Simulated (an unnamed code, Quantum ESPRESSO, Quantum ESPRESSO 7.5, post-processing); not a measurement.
**CO in line between two Na chains: ballistic transmission**

How well does the junction conduct in the ballistic limit? It is: CO in line between two Na chains.

Main program and level: Quantum ESPRESSO 7.5; plane-wave DFT, PBE, GBRV ultrasoft pseudopotentials (cross-check by the unnamed code with PAW datasets).

Most raw output is cut from this account.

### Step 1. Set-up

The cell holds 14 atoms: 12 Na, 1 C and 1 O. Cell: a = 7.500 Å, b = 7.500 Å, c = 41.638 Å, α = 90.0°, β = 90.0°, γ = 90.0°. Regions: left lead, 6 atoms (6 Na); channel, 2 atoms (1 C and 1 O); right lead, 6 atoms (6 Na). Vacuum lies along a and b. The structure is stacked along c, and the current runs across the ab planes.

### Step 2. SCF with pw.x

One periodic cell holds a stretch of lead, the junction and more lead; the atoms stay as built.

scf.in

```
&control
  prefix = 'scf'
  outdir = './out'
  pseudo_dir = './pseudo'
  calculation = 'scf'
  tprnfor = .true.
/
&system
  ibrav = 0
  nat = 14
  ntyp = 3
  ecutwfc = 34
  ecutrho = 170
  occupations = 'smearing'
  smearing = 'mv'
  degauss = 0.01
/
&electrons
  conv_thr = 1e-07
  mixing_beta = 0.25
  electron_maxstep = 120
  mixing_mode = 'local-TF'
/
ATOMIC_SPECIES
  Na  22.9898  na_pbe_v1.5.uspp.F.UPF
  C   12.0110  c_pbe_v1.2.uspp.F.UPF
  O   15.9990  o_pbe_v1.2.uspp.F.UPF
CELL_PARAMETERS angstrom
  7.50000000000000 0.00000000000000 0.00000000000000
  0.00000000000000 7.50000000000000 0.00000000000000
  0.00000000000000 0.00000000000000 41.63829999999999
ATOMIC_POSITIONS crystal
  Na  0.500000000000 0.500000000000 0.000000000000
  Na  0.500000000000 0.500000000000 0.079253956093
  Na  0.500000000000 0.500000000000 0.158507912187
  Na  0.500000000000 0.500000000000 0.237761868280
  Na  0.500000000000 0.500000000000 0.317015824373
  Na  0.500000000000 0.500000000000 0.396269780467
  C   0.500000000000 0.500000000000 0.447765638847
  O   0.500000000000 0.500000000000 0.475624605231
  Na  0.500000000000 0.500000000000 0.524476263440
  Na  0.500000000000 0.500000000000 0.603730219533
  Na  0.500000000000 0.500000000000 0.682984175627
  Na  0.500000000000 0.500000000000 0.762238131720
  Na  0.500000000000 0.500000000000 0.841492087813
  Na  0.500000000000 0.500000000000 0.920746043907
K_POINTS automatic
  1 1 3 0 0 0
```

Command:

```sh
> OMP_NUM_THREADS=1 mpirun -n 4 pw.x -nk 1 -in scf.in > scf.out
```

4 MPI ranks of Arm Neoverse V2, shared host.

Numbers from this step:

- free energy: -16154.8952 eV
- Fermi energy: -2.097 eV

By routine:

```
     routine  calls
       PWSCF      1
   electrons      1
     c_bands     22
     cegterg     44
       h_psi    228
        fftw  16718
    vloc_psi    228
    sum_band     22
        newd     23
     mix_rho     22
      calbec    280
        ffts   1992
h_psi:calbec    228
  add_vuspsi    228
```

The run needed 22 iterations to bring the estimated error under 1e-07 Ry; the largest force on any atom, held or free, is 1.59 eV/Å.

### Step 3. Transmission with pwcond.x

prefixt takes both regions from one run: the lead from 0 to bdl, the scattering region from bdl to bds (units of alat). ikind = 1 puts the same lead on both sides. The program's T_tot counts both spins in a run without spin; the tables below give T per spin.

cond.in

```
&inputcond
  outdir = './out'
  prefixt = 'scf'
  tran_file = 'cond.dat'
  bdl = 0.8800000000
  bds = 5.5517733333
  ikind = 1
  ewind = 4.0
  epsproj = 1e-05
  nz1 = 7
  energy0 = 2.0
  denergy = -0.1
/
1
  0.00000000 0.00000000 1.00000000
41
```

Command:

```sh
> OMP_NUM_THREADS=1 mpirun -n 4 pwcond.x -in cond.in > cond.out
```

Hardware: 4 MPI ranks.

The run finished, but its numbers are not taken as the system's. The fault: a transmission that the second code doesn't bear out within a factor of two.

### Step 4. Transmission with pwcond.x

cond.w.in, as its differences from the input of step 3:

```diff
@@ -3,3 +3,3 @@
   prefixt = 'scf'
-  tran_file = 'cond.dat'
+  tran_file = 'cond.w.dat'
   bdl = 0.8800000000
@@ -9,3 +9,3 @@
   epsproj = 1e-05
-  nz1 = 7
+  nz1 = 11
   energy0 = 2.0
```

Command:

```sh
> OMP_NUM_THREADS=1 mpirun -n 4 pwcond.x -in cond.w.in > cond.w.out
```

Hardware: 4 MPI ranks.

The run finished, but its numbers are not taken as the system's. The fault: a transmission that the second code doesn't bear out within a factor of two.

### Step 5. Cross-check with the unnamed code

A second code with its own PAW datasets, on the same atoms.

Level of this step: plane-wave DFT, PBE, unnamed-code PAW (unnamed code).

input.yaml

```yaml
crystal:
  lattice:
    - [7.5, 0.0, 0.0]
    - [0.0, 7.5, 0.0]
    - [0.0, 0.0, 41.6383]
  atoms:
    - { symbol: Na, position: [0.5, 0.5, 0.0] }
    - { symbol: Na, position: [0.5, 0.5, 0.0792539561] }
    - { symbol: Na, position: [0.5, 0.5, 0.1585079122] }
    - { symbol: Na, position: [0.5, 0.5, 0.2377618683] }
    - { symbol: Na, position: [0.5, 0.5, 0.3170158244] }
    - { symbol: Na, position: [0.5, 0.5, 0.3962697805] }
    - { symbol: C, position: [0.5, 0.5, 0.4477656388] }
    - { symbol: O, position: [0.5, 0.5, 0.4756246052] }
    - { symbol: Na, position: [0.5, 0.5, 0.5244762634] }
    - { symbol: Na, position: [0.5, 0.5, 0.6037302195] }
    - { symbol: Na, position: [0.5, 0.5, 0.6829841756] }
    - { symbol: Na, position: [0.5, 0.5, 0.7622381317] }
    - { symbol: Na, position: [0.5, 0.5, 0.8414920878] }
    - { symbol: Na, position: [0.5, 0.5, 0.9207460439] }
kpoints:
  mp_grid: { grid: [1, 1, 4] }
hamiltonian:
  xc: pbe
scf:
  occupations: { method: fermi_dirac, width: 0.1 }
  convergence: { dr2_threshold: 1.0e-08 }
output:
  transmission:
    leads: [[0, 1]]
    e_range: [-2.0, 2.0]
    de: 0.05
    kmesh: [1, 1]
    reduced_basis: true
  write_potential: true
  write_density: true
  volumetric_format: npy
```

Command:

```sh
> dft run input.yaml --threads 4 --pin off --max-ram 8192MiB --backend cpu --events-out ev --progress --plain --runs-dir out
```

Wall time 42 s (4 threads); peak memory 2.4 GiB.

Read from the output:

```
free energy                                  : -18647.5247 eV
energy at zero smearing                      : -18647.3208 eV
smearing term TS                             : 0.4078 eV
Fermi energy                                 : -2.063 eV
symmetry operations                          : 8
transmission at the Fermi level, one spin    : 8.66e-6
lead channels at the Fermi level, one spin   : 1
step of the lead's Hamiltonian over a period : 25.3 meV
```

Per spin. The transmission by energy, zero at the Fermi level:

```csv
energy (eV),transmission
-2.000,0
-1.800,0
-1.600,0
-1.400,0
-1.200,0
-1.000,0
-0.800,4.8e-4
-0.600,8.8e-4
-0.400,7.1e-4
-0.200,3.2e-4
0.000,8.7e-6
0.200,2.2e-4
0.400,0.00119
0.600,0.00356
0.800,0.00888
1.000,0.0197
1.200,0.0405
1.400,0.0813
1.600,0.162
1.800,0.320
2.000,0.633
```

Per spin. The open channels by energy, zero at the Fermi level:

```csv
energy (eV),open channels
-1.000,0
-0.800,1
-0.600,1
-0.400,1
-0.200,1
0.000,1
0.200,1
0.400,1
0.600,1
0.800,1
1.000,1
1.200,1
1.400,1
1.600,1
1.800,1
2.000,1
```

### Step 6. All levels side by side

All levels:

```
                   step  T at the Fermi level (per spin)  conductance (G0)  r.m.s. T(E) from the first  CPU time of the step (s)  peak memory (GiB)
                unnamed                          8.66e-6                 -                           0                     154.9               2.35
                 pwcond                                0                 0                     0.05175                         -                  -
pwcond, changed setting                                0                 0                     0.05174                         -                  -
```

Per spin. Transmission against energy, zero at the Fermi level:

| energy (eV) | unnamed code | pwcond | pwcond, changed setting |
| --- | --- | --- | --- |
| -2.00 | 0 | 0 | 0 |
| -1.80 | 0 | 0 | 0 |
| -1.60 | 0 | 0 | 0 |
| -1.40 | 0 | 0 | 0 |
| -1.20 | 0 | 0 | 0 |
| -1.00 | 0 | 0 | 0 |
| -0.90 | 0 | 0 | 0 |
| -0.70 | 8.0e-4 | 6.7e-4 | 6.8e-4 |
| -0.50 | 8.4e-4 | 6.5e-4 | 6.5e-4 |
| -0.30 | 5.3e-4 | 3.3e-4 | 3.3e-4 |
| -0.10 | 1.2e-4 | 2.1e-5 | 2.1e-5 |
| 0.00 | 8.7e-6 | 0 | 0 |
| 0.10 | 3.4e-5 | 2.1e-4 | 2.1e-4 |
| 0.30 | 5.9e-4 | 0.00115 | 0.00115 |
| 0.50 | 0.00212 | 0.00347 | 0.00347 |
| 0.70 | 0.00572 | 0.00855 | 0.00854 |
| 0.90 | 0.0134 | 0.0188 | 0.0188 |
| 1.00 | 0.0197 | 0.0273 | 0.0273 |
| 1.20 | 0.0405 | 0.0570 | 0.0569 |
| 1.40 | 0.0813 | 0.116 | 0.116 |
| 1.60 | 0.162 | 0.231 | 0.231 |
| 1.80 | 0.320 | 0.459 | 0.459 |
| 2.00 | 0.633 | 0.825 | 0.826 |

### Step 7. Summary of results

| Item | Value |
| --- | --- |
| conductance by pwcond, in doubt | 0 G₀ |
| conductance by the unnamed code | 8.7e-6 G₀ |

What this shows: pwcond (PBE, GBRV ultrasoft) gives 0 G₀ and the unnamed code (PAW) 8.7e-6 G₀ a cell at the Fermi level; the pwcond value is in doubt, since its lead, cut out of the junction cell, has no channel at the Fermi level while the second code's lead has. No independent third code was run. The unnamed code for its part finds a step of 25 meV across the lead's period inside the junction cell, more than a lead should have. The geometry is as built, not relaxed, and the leads are short.

[Logs are printed without paths, hosts, clocks, repeated set-up lines and the standing remarks that a program may print on its own settings, such as how far it seeks lower states.]

[Hosts, paths, dates, database ids (printed as entryN), source tags and the programs' standing remarks are cut or masked in the printed files.]

[Maps of the electrostatic potential energy from the unnamed code leave out the sawtooth potential of an applied field or a dipole correction, so their vacuum need not be flat; planar profiles and work functions include it.]
